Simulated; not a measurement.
In doubt: masses and optical values from hybrid runs of this build are listed as unsure (in some of the runs), which bears on the screening that GW takes from such a start.

The crystal is BN (honeycomb monolayer).

The cell holds 2 atoms: 1 B and 1 N. Cell: a = 2.511 Å, b = 2.511 Å, c = 23.200 Å, α = 90.0°, β = 90.0°, γ = 120.0°. Vacuum lies along c.

```xyz
2
Lattice="2.5114 0.0000 0.0000 -1.2557 2.1749 0.0000 0.0000 0.0000 23.2000" Properties=species:S:1:pos:R:3
B     0.0000    1.4499   11.6000
N     1.2557    0.7250   11.6000
```

The structure was relaxed with PBE. The runs that relaxed it are not among those shown.

Gaps computed with an electronic-structure code without a self-energy: HSE06 5.69 eV, r2SCAN 5.28 eV and PBE0 6.35 eV.

**Question.** What gap should G0W0 on HSE06 give (12×12×1 mesh, 154 empty bands, screening to 66 eV, PAW set soft_1 files)?

About 6.80 eV: on its mesh the run moves the gap from 5.69 eV by +1.11 eV. Among the scalar-relativistic levels given, PBE0 is nearest (−0.45 eV). Bands and cutoff are finite, so the gap is not at the basis limit. The miss can reach some tenths of an eV and take either sign; the mesh is an error of its own. The mesh in the plane is coarse for a sheet; gap and any exciton binding can still move on denser ones.

Wall times in the study that this comes from, which may hold more runs than are used here (BN, 2 atoms), all on 1 × NVIDIA H100 80GB HBM3 (shared by up to 6 runs) with 3 threads of AMD EPYC 7R13 (Zen 3), shared host:

| run | level | k-mesh | cutoff | empty bands | screening cutoff | frequencies | runs | wall time |
| --- | --- | --- | --- | --- | --- | --- | --- | --- |
| SCF and bands | PBE | 9×9×1 | 420 eV | – | – | – | 1 | 4.8 s |
| G0W0 | PBE | 3×3×1 to 18×18×1 | 420 eV | 54 to 609 | 33 eV to 165 eV | contour deformation; plasmon pole | 9 | 7.2 s to 1.7 min each |
| SCF and bands | HSE06 | 9×9×1 | 420 eV | – | – | – | 1 | 15 s |
| SCF and bands | r2SCAN | 12×12×1 | 500 eV | – | – | – | 1 | 4.8 s |
| G0W0 | HSE06 | 12×12×1 | 420 eV | 154 | 66 eV | contour deformation | 1 | 47 s |
| G0W0 (altered settings) | PBE | 6×6×1 to 9×9×1 | 420 eV | 2 to 106 | 66 eV to 80 eV | contour deformation | 2 | 8.7 to 8.9 s each |
| SCF and optical response | PBE | 24×24×1 | 420 eV | – | – | – | 1 | 12 s |
| SCF and bands | PBE0 | 9×9×1 | 420 eV | – | – | – | 1 | 14 s |

[Paths, hosts, dates, memory and timing lines, banners, echoed tables and standing remarks are left out of the program output.]

[Logs are printed without paths, hosts, clocks, repeated set-up lines and the standing remarks that a program may print on its own settings, such as how far it seeks lower states.]

[Runs of the session that timed out or met a known fault of the program may be left out.]

[Cells called generated may have been cut or substituted from an entry of the Crystallography Open Database or the Materials Project.]

[Hosts, paths, dates, database ids (printed as entryN), source tags and the programs' standing remarks are cut or masked in the printed files.]
